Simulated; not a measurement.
# 1T-SnS2 4 layers, AA: dipole of the cell against applied field, fitted and tested on a withheld row

System: 1T-SnS2 4 layers, AA, 8 S and 4 Sn in the cell. Cell as run: a = 3.624, b = 3.624, c = 37.688 Å, angles 90.0, 90.0, 120.0°, 12 atoms. From the study “4-layer 1T-SnS2 (AA) in a perpendicular field”.

Method: plane-wave DFT, PBEsol-D3(BJ), built-in PAW; response to a field along the normal, atoms held. The program's warnings: xc potential rough in thin density. Semilocal functionals give gaps that are too small, and excitons are not included. The field series itself is without spin-orbit coupling.

The table, with one value held back:

| applied field (V/Å) | dipole of the cell (e·Å) |
| --- | --- |
| -0.05 | -0.0616 |
| 0 | 0.0000 |
| 0.05 | 0.0616 |
| 0.1 | 0.1232 |
| 0.2 | ? |
| 0.3 | 0.3698 |

Q: Choose a law, fit it, and give the withheld dipole of the cell (applied field = 0.2 V/Å).

**Law.** In a weak field the induced dipole is proportional to the field, so the points should lie on a straight line whose intercept is the permanent dipole. In symbols, p = c0 + c1 F, with dipole of the cell in e·Å.

**Fit.** Least squares on 5 rows: the means are 0.08 for F and 0.0986 for the value; the sums about the means are Sxx = 0.073 and Sxy = 0.08998. So c1 = Sxy/Sxx = 1.2326 and c0 = 0.0986 − c1 × 0.08 = -8.2192e-6.

| applied field (V/Å) | computed | fit | computed − fit |
| --- | --- | --- | --- |
| -0.05 | -0.0616 | -0.06164 | 0.00004 |
| 0 | 0.0000 | -0.00001 | 0.00001 |
| 0.05 | 0.0616 | 0.06162 | -0.00002 |
| 0.1 | 0.1232 | 0.12325 | -0.00005 |
| 0.3 | 0.3698 | 0.36977 | 0.00003 |

The slope, 1.23 e Å²/V, is the response of the cell; times 14.40 eV Å it is a polarisability volume α of 17.7 Å³. Over the cell's area of 11.37 Å², 4πα/A = 19.6 Å, which in a slab model is d (1 − 1/ε).

**Prediction.** At applied field = 0.2 V/Å the law predicts 0.24651 e·Å. The computed value is 0.2464 e·Å, 0.00011 below the prediction (under 0.1 % of it). The row lies between fitted rows, so this is an interpolation. The miss is 3.4 times the rms residual of the fit, 0.00003.

Wall times in the study that this comes from, which may hold more runs than are used here (PBEsol-D3(BJ), SnS2, 12 atoms, k-mesh 18×18×1, cutoff 420 eV), all on 4 threads of Arm Neoverse V1, shared host:

| run | runs | wall time |
| --- | --- | --- |
| SCF, bands and DOS | 2 | 88 to 95 s each |
| SCF and bands | 4 | 69 to 74 s each |

[Hosts, paths, dates, database ids (printed as entryN), source tags and the programs' standing remarks are cut or masked in the printed files.]

[Maps of the electrostatic potential energy from the program leave out the sawtooth potential of an applied field or a dipole correction, so their vacuum need not be flat; planar profiles and work functions include it.]
